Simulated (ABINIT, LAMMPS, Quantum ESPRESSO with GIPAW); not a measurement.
# Ge3Si11O28: from melt to NMR spectrum, part 2 of 2

LAMMPS and Quantum ESPRESSO with GIPAW; PBE.

So far: Making the glass; DFT relaxation.

**3. The SCF step for GIPAW**

Level of this step: DFT, PBE, plane-wave PAW (pslibrary 1.0.0 recipes), scalar-relativistic, ground state (Quantum ESPRESSO with GIPAW).

The magnetic response is built on the occupied wave functions of its own program, converged tightly since errors pass straight into the currents. One k-point at (¼, ¼, ¼) stands for the zone, which converges faster than Γ at the same cost.

A patched development version of Quantum ESPRESSO. The PAW files were made with ld1.x from the pslibrary 1.0.0 recipes, with GIPAW reconstruction switched on.

The input, scf.in:

```
&control
  calculation = 'scf'
  prefix = 'x'
  outdir = './tmp/'
  pseudo_dir = './'
/
&system
  ibrav = 0
  nat = 42
  ntyp = 3
  ecutwfc = 50
  ecutrho = 330
  nbnd = 136
  nosym = .true.
/
&electrons
  conv_thr = 1.0d-09
  mixing_beta = 0.7
  electron_maxstep = 100
/
ATOMIC_SPECIES
  Ge 72.630 Ge.pbe-dn-kjpaw_psl.1.0.0-gipaw.UPF
  Si 28.085 Si.pbe-n-kjpaw_psl.1.0.0-gipaw.UPF
  O 15.999 O.pbe-n-kjpaw_psl.1.0.0-gipaw.UPF
CELL_PARAMETERS angstrom
  8.22631134 -0.33737968 -0.19876857
  -0.34010855 8.37848179 -0.08096220
  -0.19515638 -0.07748539 8.36551187
ATOMIC_POSITIONS crystal
  Ge 0.34415496 0.48704737 0.17484525
  Ge 0.52931934 0.55876266 0.85182531
  Ge 0.90031925 0.06988576 0.77480006
  Si 0.38002083 0.21777532 0.67273879
  Si 0.88720366 0.80678622 0.21227019
  Si 0.05697953 0.76082000 0.66741738
  Si 0.90699704 0.59317047 0.92881359
  Si 0.86806082 0.55275988 0.45596266
  Si 0.51997179 0.93535471 0.84658804
  Si 0.02969754 0.28773225 0.09754577
  Si 0.03947336 0.26440731 0.48250095
  Si 0.56130080 -0.01903838 0.22453875
  Si 0.56506258 0.29939508 0.39788138
  Si 0.23178491 0.80583042 0.34702484
  O 0.73750102 0.53450303 0.82326617
  O 0.23023851 0.64369275 0.23469042
  O 0.20917139 0.21091749 0.56402956
  O 0.40768461 0.91093723 0.33079263
  O 0.04920034 0.93508631 0.75136239
  O 0.88043767 0.76449985 0.01997255
  O 0.22525834 0.32929423 0.07241472
  O 0.87884539 0.70982783 0.57519503
  O 0.51045599 0.55383823 0.06245940
  O 0.85919350 0.62828322 0.28168542
  O 0.95418044 0.14868101 0.97027533
  O 0.20236187 0.77096792 0.53780204
  O 0.06788049 0.88924862 0.27689625
  O 0.52266110 0.19183622 0.55053607
  O 0.47327833 0.74775280 0.78441303
  O 0.40722786 0.39572075 0.76067069
  O 0.59357563 0.17585930 0.25095201
  O 1.00976436 0.23371777 0.28587630
  O 0.73795778 0.91004225 0.26431711
  O 0.51089961 0.93838604 0.03956264
  O 0.71541820 0.42273915 0.45945199
  O 0.06302350 0.62915744 0.81282991
  O 0.94354695 0.44935586 0.04916545
  O 0.03049661 0.45837721 0.49941246
  O 0.41617602 0.40973642 0.35456933
  O 0.38878641 0.06302704 0.78805428
  O 0.69916538 0.99008976 0.78419753
  O 0.89810232 0.17755519 0.59320133
K_POINTS crystal
  1
  0.25 0.25 0.25 1
```

On the command line:

```bash
mpirun -np 8 pw.x -in scf.in > scf.out
```

Output:

```text
[banner, memory and clock lines left out]
bravais-lattice index     =            0
     lattice parameter (alat)  =      15.5631  a.u.
     unit-cell volume          =    3881.8947 (a.u.)^3
     number of atoms/cell      =           42
     number of atomic types    =            3
     number of electrons       =       254.00
     number of Kohn-Sham states=          136
     kinetic-energy cutoff     =      50.0000  Ry
     charge density cutoff     =     330.0000  Ry
     scf convergence threshold =      1.0E-09
     mixing beta               =       0.7000
     number of iterations used =            8  plain     mixing
     Exchange-correlation= SLA-PW-PBX-PBC
                           (   1   4   3   4   0   0   0)
[...]
Ge               14.00    72.63000     Ge( 1.00)
     Si                4.00    28.08500     Si( 1.00)
     O                 6.00    15.99900     O ( 1.00)

     No symmetry found
[...]
number of k points=     1
[...]
Dense  grid:   392975 G-vectors     FFT dimensions: (  90,  96,  96)

     Smooth grid:   185331 G-vectors     FFT dimensions: (  72,  72,  72)

     Check: negative core charge=   -0.000003

     Initial potential from superposition of free atoms

     starting charge     253.9915, renormalised to     254.0000
     Starting wfcs are  183 randomized atomic wfcs

     Self-consistent Calculation

     iteration #  1     ecut=    50.00 Ry     beta= 0.70
     Davidson diagonalization with overlap
     ethr =  1.00E-02,  avg # of iterations =  2.0

     total energy              =   -2621.53968766 Ry
     estimated scf accuracy    <      13.54039652 Ry

     iteration #  2     ecut=    50.00 Ry     beta= 0.70
     Davidson diagonalization with overlap
     ethr =  5.33E-03,  avg # of iterations =  6.0

     total energy              =   -2629.47611644 Ry
     estimated scf accuracy    <       6.40537411 Ry

     iteration #  3     ecut=    50.00 Ry     beta= 0.70
     Davidson diagonalization with overlap
     ethr =  2.52E-03,  avg # of iterations =  2.0

     total energy              =   -2629.63136839 Ry
     estimated scf accuracy    <       1.39286091 Ry

     iteration #  4     ecut=    50.00 Ry     beta= 0.70
     Davidson diagonalization with overlap
     ethr =  5.48E-04,  avg # of iterations =  5.0

     total energy              =   -2630.54775507 Ry
     estimated scf accuracy    <       0.05043906 Ry

     iteration #  5     ecut=    50.00 Ry     beta= 0.70
     Davidson diagonalization with overlap
     c_bands:  2 eigenvalues not converged
     ethr =  1.99E-05,  avg # of iterations = 20.0

     total energy              =   -2630.67716006 Ry
     estimated scf accuracy    <       0.04819388 Ry

     iteration #  6     ecut=    50.00 Ry     beta= 0.70
     Davidson diagonalization with overlap
     ethr =  1.90E-05,  avg # of iterations =  2.0

     total energy              =   -2630.68066413 Ry
     estimated scf accuracy    <       0.00596996 Ry

[...]
c_bands:  3 eigenvalues not converged
[...]
total energy              =   -2630.68873895 Ry
[...]
iteration # 19     ecut=    50.00 Ry     beta= 0.70
     Davidson diagonalization with overlap
     ethr =  5.72E-12,  avg # of iterations =  6.0

     total energy              =   -2630.68873895 Ry
     estimated scf accuracy    <       0.00000003 Ry

     iteration # 20     ecut=    50.00 Ry     beta= 0.70
     Davidson diagonalization with overlap
     ethr =  5.72E-12,  avg # of iterations =  2.0

     total energy              =   -2630.68873895 Ry
     estimated scf accuracy    <       0.00000001 Ry

     iteration # 21     ecut=    50.00 Ry     beta= 0.70
     Davidson diagonalization with overlap
     ethr =  4.55E-12,  avg # of iterations =  5.0

     The highest empty levels of an scf can be off by 1 eV or more

     End of self-consistent calculation
     [one-electron energies left out]

     highest occupied, lowest unoccupied level (ev):     2.2839    7.0664

!    total energy              =   -2630.68873895 Ry
     total all-electron energy =    -23192.576087 Ry
     estimated scf accuracy    <          3.5E-10 Ry

     The total energy is the sum of the following terms:
     one-electron contribution =   -1130.06046355 Ry
     hartree contribution      =     710.17211700 Ry
     xc contribution           =    -398.93292077 Ry
     ewald contribution        =    -802.18379008 Ry
     one-center paw contrib.   =   -1009.68368155 Ry

     convergence has been achieved in  21 iterations
[...]
```

Elapsed: 2.7 min, on 8 MPI ranks of Arm Neoverse N1, shared host; peak memory 2.1 GiB; 22 min of CPU time.

**4. Shieldings**

Linear response to a magnetic field of long wavelength gives the induced current, and from it the shielding tensor of every atom at once.

The input, nmr.in:

```
&inputgipaw
  job = 'nmr'
  prefix = 'x'
  tmp_dir = './tmp/'
  restart_mode = 'from_scratch'
  verbosity = 'low'
  q_gipaw = 0.01
  spline_ps = .true.
  conv_threshold = 1.0d-12
  use_nmr_macroscopic_shape = .false.
  pawproj(1) = .true.
  pawproj(2) = .true.
  pawproj(3) = .true.
/
```

On the command line:

```bash
mpirun -np 8 gipaw.x -in nmr.in > nmr.out
```

Output:

```text
[banner, memory and clock lines left out]
[a note of our patched build left out]

     Parallelizing q-star over 1 images

     IMPORTANT: XC functional enforced from input :
     Exchange-correlation= PBE
                           (   1   4   3   4   0   0   0)
     Any further DFT definition will be discarded
     Please, verify this is what you really want

     Check: negative core charge=   -0.000003
[...]
alpha_pv=     47.3306 eV

     spline_ps is .false., expect some extrapolation errors

     q-space interpolation up to    60.00 Rydberg

     GIPAW job: nmr
     NMR macroscopic correction: no
[...]
Computing the magnetic susceptibility     isolve=0    ethr=  0.1000E-11
     Starting from scratch
     k-point #    1 of     1      pool #  1    cpu time:       4.4
     c_bands:  2 eigenvalues not converged
     c_bands:  1 eigenvalues not converged
     c_bands:  2 eigenvalues not converged
     c_bands:  2 eigenvalues not converged
     c_bands:  2 eigenvalues not converged
     c_bands:  3 eigenvalues not converged

     End of magnetic susceptibility calculation

     f-sum rule (1st term):
          -217.8085          0.1011          0.1094
             0.1055       -217.7834          0.1163
             0.1139          0.1212       -217.8393

     f-sum rule (2nd term):
            -4.7931          0.0047          0.0029
             0.0028         -4.7912         -0.0001
             0.0021          0.0001         -4.7913

     f-sum rule (should be  -222.6648):
          -222.6016          0.1058          0.1122
             0.1083       -222.5746          0.1162
             0.1160          0.1213       -222.6306

[... susceptibilities left out ...]
     Contributions to the NMR chemical shifts: -------------------------------

     Macroscopic shape contribution in ppm:                    0.00
             0.0000          0.0000          0.0000
             0.0000          0.0000          0.0000
             0.0000          0.0000          0.0000

     Core contribution in ppm:

     Atom  1  Ge  pos: (  0.319509  0.479752  0.164508)  core sigma:        2451.73
     Atom  2  Ge  pos: (  0.485460  0.538757  0.846991)  core sigma:        2451.73
     Atom  3  Ge  pos: (  0.878055  0.026926  0.764603)  core sigma:        2451.73
     Atom  4  Si  pos: (  0.354656  0.199655  0.672036)  core sigma:         837.79
     Atom  5  Si  pos: (  0.847852  0.782439  0.186274)  core sigma:         837.79
     Atom  6  Si  pos: (  0.009680  0.765404  0.669089)  core sigma:         837.79
     Atom  7  Si  pos: (  0.859465  0.557565  0.915740)  core sigma:         837.79
     Atom  8  Si  pos: (  0.833447  0.522497  0.436769)  core sigma:         837.79
[...]
Atom 14  Si  pos: (  0.190021  0.807048  0.338982)  core sigma:         837.79
     Atom 15  O   pos: (  0.695085  0.505816  0.813196)  core sigma:         271.07
     Atom 16  O   pos: (  0.197834  0.643218  0.226507)  core sigma:         271.07
     Atom 17  O   pos: (  0.186859  0.200700  0.565803)  core sigma:         271.07
     Atom 18  O   pos: (  0.361766  0.906925  0.317215)  core sigma:         271.07
     Atom 19  O   pos: ( -0.007277  0.942222  0.752832)  core sigma:         271.07
[...]
Atom 42  O   pos: (  0.875697  0.138262  0.579135)  core sigma:         271.07

     Bare contribution in ppm:

     Atom  1  Ge  pos: (  0.319509  0.479752  0.164508)  bare sigma:          27.84
[...]
Atom  2  Ge  pos: (  0.485460  0.538757  0.846991)  bare sigma:          27.68
[...]
Atom  3  Ge  pos: (  0.878055  0.026926  0.764603)  bare sigma:          28.19
[...]
Atom  4  Si  pos: (  0.354656  0.199655  0.672036)  bare sigma:         -26.59
[...]
Atom  5  Si  pos: (  0.847852  0.782439  0.186274)  bare sigma:         -27.04
[...]
Atom 18  O   pos: (  0.361766  0.906925  0.317215)  Total sigma:         213.67
[...]
O      18    anisotropy:     90.11    eta:    0.0141
[...]
Atom 19  O   pos: ( -0.007277  0.942222  0.752832)  Total sigma:         182.29
[...]
O      19    anisotropy:     78.34    eta:    0.4696
[...]
Atom 20  O   pos: (  0.847397  0.741505 -0.008478)  Total sigma:         192.20
[...]
O      20    anisotropy:     56.94    eta:    0.2723
[...]
Atom 21  O   pos: (  0.209689  0.325097  0.064883)  Total sigma:         176.05
[...]
O      21    anisotropy:     42.57    eta:    0.2091
[...]
Atom 22  O   pos: (  0.834907  0.680726  0.556077)  Total sigma:         174.30
[...]
O      22    anisotropy:     38.97    eta:    0.2985
[...]
Atom 23  O   pos: (  0.485527  0.541946  0.045680)  Total sigma:         180.54
[...]
O      23    anisotropy:     64.80    eta:    0.3447
[...]
Atom 24  O   pos: (  0.825600  0.601334  0.259215)  Total sigma:         175.32
[...]
O      24    anisotropy:     58.60    eta:    0.3491
[...]
Atom 25  O   pos: (  0.923969  0.103042  0.961087)  Total sigma:         205.19
[...]
O      25    anisotropy:     86.08    eta:    0.3930
[...]
Atom 26  O   pos: (  0.157550  0.770991  0.533821)  Total sigma:         194.79
[...]
O      26    anisotropy:     66.33    eta:    0.3249
[...]
Atom 27  O   pos: (  0.024519  0.899288  0.270883)  Total sigma:         189.98
[...]
O      27    anisotropy:     53.22    eta:    0.3087
[...]
Atom 28  O   pos: (  0.501102  0.168573  0.544718)  Total sigma:         189.07
[...]
O      28    anisotropy:     63.03    eta:    0.2947
[...]
Atom 29  O   pos: (  0.423275  0.733955  0.778011)  Total sigma:         191.94
[...]
O      29    anisotropy:     66.07    eta:    0.2373
[...]
Atom 30  O   pos: (  0.372400  0.378746  0.758949)  Total sigma:         206.76
[...]
O      30    anisotropy:     82.42    eta:    0.1323
[...]
Atom 31  O   pos: (  0.579695  0.152232  0.238855)  Total sigma:         209.13
[...]
O      31    anisotropy:     67.60    eta:    0.2634
[...]
Atom 32  O   pos: (  0.992196  0.193716  0.263716)  Total sigma:         202.81
[...]
O      32    anisotropy:     83.66    eta:    0.3662
[...]
Atom 33  O   pos: (  0.693278  0.893110  0.241729)  Total sigma:         209.62
[...]
O      33    anisotropy:     89.15    eta:    0.0491
[...]
Atom 34  O   pos: (  0.470632  0.933362  0.018631)  Total sigma:         204.91
[...]
O      34    anisotropy:     89.13    eta:    0.1256
[...]
Atom 35  O   pos: (  0.686264  0.396442  0.445276)  Total sigma:         205.13
[...]
O      35    anisotropy:     72.47    eta:    0.1055
[...]
Atom 36  O   pos: (  0.017708  0.629841  0.817943)  Total sigma:         185.49
[...]
O      36    anisotropy:     51.18    eta:    0.9325
[...]
Atom 37  O   pos: (  0.922758  0.418035  0.022751)  Total sigma:         190.50
[...]
O      37    anisotropy:     79.54    eta:    0.3215
[...]
Atom 38  O   pos: ( -0.000302  0.460380  0.502047)  Total sigma:         175.43
[...]
O      38    anisotropy:     59.37    eta:    0.3036
[...]
Atom 39  O   pos: (  0.390382  0.396459  0.346089)  Total sigma:         186.89
[...]
O      39    anisotropy:     66.90    eta:    0.4724
[...]
Atom 40  O   pos: (  0.367070  0.040779  0.790480)  Total sigma:         202.33
[...]
O      40    anisotropy:     78.27    eta:    0.2211
[...]
Atom 41  O   pos: (  0.638904  0.971244  0.769957)  Total sigma:         210.35
[...]
O      41    anisotropy:     82.89    eta:    0.4921
[...]
Atom 42  O   pos: (  0.875697  0.138262  0.579135)  Total sigma:         167.00
[...]
O      42    anisotropy:     76.68    eta:    0.8161
[...]
```

Elapsed: 26 min, on 8 MPI ranks; peak memory 2.9 GiB; 3.4 h of CPU time.

This build of gipaw.x prints that it isn't audited and that its numbers are no references by themselves.

The log counts up to 3 levels as not converged. The run carries empty bands, which converge last and don't enter the response; which levels are meant isn't printed.

The f-sum rule, a check on cutoff and mesh, is missed by at most 0.090 electrons on its diagonal, or 0.002 an atom. Its off-diagonal terms don't vanish on a single k-point.

**5. Sites, surroundings and shifts**

A spectrum shows classes of sites and no single atoms, so each atom is labelled by its neighbours.

Reference lines, from the same functional and files: 29Si: δ = (302.9 − σ) / 1.311, zero at TMS, fitted to 7 measured sites in BaSiO3, Li2Si2O5, LiAlSi2O6, SiO2, SrLi2SiO4 and Zn4Si2O7(OH)2·H2O, with a scatter of 0.98 ppm (standard error over the points kept); 17O: δ = (262.7 − σ) / 1.179, zero at liquid water, fitted to 6 measured sites in Al2O3, Li2SO4·H2O, MgO and SiO2, with a scatter of 5.2 ppm (standard error over the points kept). Those crystals were relaxed in atoms and cell by pw.x. The σ that goes into the lines is σ_iso plus the shape term of a spherical sample, 7.6 ppm here. The silicon line rests on four-coordinate oxides alone. Of the shifts, some of 29Si (fitted from -108.5 to -68 ppm) lie beyond the fitted range, where the error can exceed the scatter.

The shieldings hold no macroscopic shape term. Neighbours count within bond cut-offs, each next neighbour once, also across a shared edge; Qn counts bridges to any network cation, and angles are those at anions between two network cations; modifiers count anions within a fixed reach (Li 2.6, Na and Ca 3.0, Sr 3.2, Ba 3.4, K 3.45 Å to O), and bonds to H stay out of an anion's mean; (×n) marks like atoms. Qn is a tetrahedron with n bridging anions; a number in brackets is a coordination number.

```tsv
atom	surroundings	further	mean bond (Å)	bridge angle (°)	σ_iso (ppm)	span (ppm)	δ_iso (ppm)
Ge1	Ge[4]	next 1 Ge, 3 Si	1.756	133	1361	61	-
Ge2	Ge[4]	next 1 Ge, 3 Si	1.774	138	1394	51	-
Ge3	Ge[4]	next 4 Si	1.762	147	1433	37	-
Si4	Q4	next 1 Ge, 3 Si	1.634	145	435.4	23.9	-106.8
Si5	Q4	next 4 Si	1.635	136	426.2	40.7	-99.9
Si6	Q4	next 1 Ge, 3 Si	1.644	129	416.9	38.6	-92.7
Si7	Q4	next 1 Ge, 3 Si	1.645	134	422.9	13.8	-97.3
Si8	Q4	next 4 Si	1.617	134	419.2	14.4	-94.5
Si9	Q4	next 2 Ge, 2 Si	1.637	149	439.4	27.1	-109.9
Si10	Q4	next 2 Ge, 2 Si	1.641	146	433.1	25.2	-105.1
Si11	Q4	next 1 Ge, 3 Si	1.645	143	431.2	14.6	-103.7
Si12	Q4	next 4 Si	1.637	149	439.0	10.6	-109.6
Si13	Q4	next 1 Ge, 3 Si	1.619	138	422.2	8.0	-96.8
Si14	Q4	next 1 Ge, 3 Si	1.649	142	431.1	19.2	-103.5
O15	bridging Ge-O-Si	-	1.711	133	177.0	-	66.2
O16	bridging Ge-O-Si	-	1.696	145	191.5	-	54.0
O17	bridging Si-O-Si	-	1.631	161	206.3	-	41.3
O18	bridging Si-O-Si	-	1.651	152	213.7	-	35.1
O19	bridging Ge-O-Si	-	1.683	136	182.3	-	61.7
O20	bridging Si-O-Si	-	1.644	129	192.2	-	53.3
O21	bridging Ge-O-Si	-	1.704	124	176.0	-	67.0
O22	bridging Si-O-Si	-	1.639	117	174.3	-	68.5
O23	bridging Ge-O-Ge	-	1.768	130	180.5	-	63.2
O24	bridging Si-O-Si	-	1.610	135	175.3	-	67.6
O25	bridging Ge-O-Si	-	1.703	154	205.2	-	42.3
O26	bridging Si-O-Si	-	1.652	141	194.8	-	51.1
O27	bridging Si-O-Si	-	1.655	130	190.0	-	55.2
O28	bridging Si-O-Si	-	1.615	126	189.1	-	56.0
O29	bridging Ge-O-Si	-	1.719	134	191.9	-	53.6
O30	bridging Ge-O-Si	-	1.707	153	206.8	-	41.0
O31	bridging Si-O-Si	-	1.637	134	209.1	-	39.0
O32	bridging Si-O-Si	-	1.662	152	202.8	-	44.3
O33	bridging Si-O-Si	-	1.634	151	209.6	-	38.6
O34	bridging Si-O-Si	-	1.615	159	204.9	-	42.6
O35	bridging Si-O-Si	-	1.602	160	205.1	-	42.4
O36	bridging Si-O-Si	-	1.659	121	185.5	-	59.0
O37	bridging Si-O-Si	-	1.626	153	190.5	-	54.8
O38	bridging Si-O-Si	-	1.638	125	175.4	-	67.6
O39	bridging Ge-O-Si	-	1.686	132	186.9	-	57.8
O40	bridging Si-O-Si	-	1.641	139	202.3	-	44.7
O41	bridging Ge-O-Si	-	1.682	163	210.4	-	37.9
O42	bridging Ge-O-Si	-	1.717	135	167.0	-	74.7
```

Gathered by surroundings (P_Q = |C_Q| (1 + η²/3)^½):

```tsv
nucleus	surroundings	atoms	scale	mean (ppm)	range (ppm)	mean P_Q (MHz)
29Si	Q4	11	δ_iso	-101.8	-109.9 to -92.7	-
17O	bridging Ge-O-Ge	1	δ_iso	63.2	-	-
17O	bridging Ge-O-Si	10	δ_iso	55.6	37.9 to 74.7	-
17O	bridging Si-O-Si	17	δ_iso	50.7	35.1 to 68.5	-
73Ge	Ge[4]	3	σ_iso	1396	1361 to 1433	-
```

Simulated spectrum: 29Si MAS at 10 kHz, 20 T (169.3 MHz), lines broadened by 4 ppm; rigid lattice, with dipolar and J couplings left out.

```
δ (ppm)  intensity
  -76.0       0.00
  -77.5       0.00
  -78.9       0.00
  -80.4       0.01
  -81.8       0.01
  -83.3       0.01
  -84.7       0.01
  -86.2       0.02
  -87.6       0.03
  -89.1       0.06
  -90.5       0.18
  -91.9       0.41
  -93.4       0.62
  -94.8       0.74
  -96.3       0.83
  -96.9       0.85
  -97.7       0.80
  -99.2       0.65
 -100.6       0.55
 -102.1       0.67
 -103.5       0.94
 -104.4       1.00
 -105.0       0.98
 -106.4       0.82
 -107.9       0.74
 -109.3       0.76
 -110.8       0.56
 -112.2       0.25
 -113.7       0.08
 -115.1       0.03
 -116.5       0.02
 -118.0       0.01
 -119.4       0.01
 -120.9       0.01
 -122.3       0.01
 -123.8       0.01
 -125.2       0.00
 -126.6       0.00
```

Well-separated maxima, weaker and overlapping ones left out (ppm: height): -96.9: 0.85, -104.4: 1.00.

**6. Results**

| Item | Value |
| --- | --- |
| non-bridging anions per network cation | 0.00 |
| 29Si in Q4 | 11 atoms, mean δ_iso -101.8 ppm |
| 17O, bridging Ge-O-Ge | 1 atom, mean δ_iso 63.2 ppm |
| 17O, bridging Ge-O-Si | 10 atoms, mean δ_iso 55.6 ppm |
| 17O, bridging Si-O-Si | 17 atoms, mean δ_iso 50.7 ppm |
| 73Ge, Ge with 4 neighbours | 3 atoms, mean σ_iso 1396 ppm |

What this shows: The 42 atoms fall into 5 classes of surroundings; 29Si covers δ_iso -109.9 to -92.7 ppm over Q4. Over the 11 sites of class Q4, δ_iso falls with the mean bridging angle, by 0.87 ppm for each degree (correlation -0.97). The cell grew by 1.9 % in volume. Not shown: 1 further run without a result: ABINIT reached its time limit. A cell this small, quenched at 20 K/ps, samples local units but gives no reliable shares of them. The response used a single k-point, (¼, ¼, ¼). In tests on three oxide cells of about 25 atoms that left errors of 1 to 3.5 ppm on Si and Al, under 1 ppm on B, Li and H and 5 to 12 ppm on O (r.m.s., against a shifted 2×2×2 mesh); other nuclei were not tested. Spans missed by up to 10 ppm on Si and Al and by tens of ppm on O, so none are given for anions.

[Banner, clock, file and message-heading lines were taken out of the pw.x and gipaw.x logs.]

[Logs are printed without paths, hosts, clocks, repeated set-up lines and the standing remarks that a program may print on its own settings, such as how far it seeks lower states.]

[Hosts, paths, dates, database ids (printed as entryN), source tags and the programs' standing remarks are cut or masked in the printed files.]

[Where a shifted k mesh is named, it is that of the shielding runs; field gradients and relaxations by the unnamed code can have run on the unshifted mesh.]

[This study's Quantum ESPRESSO runs used a patched development version (8.0dev).]
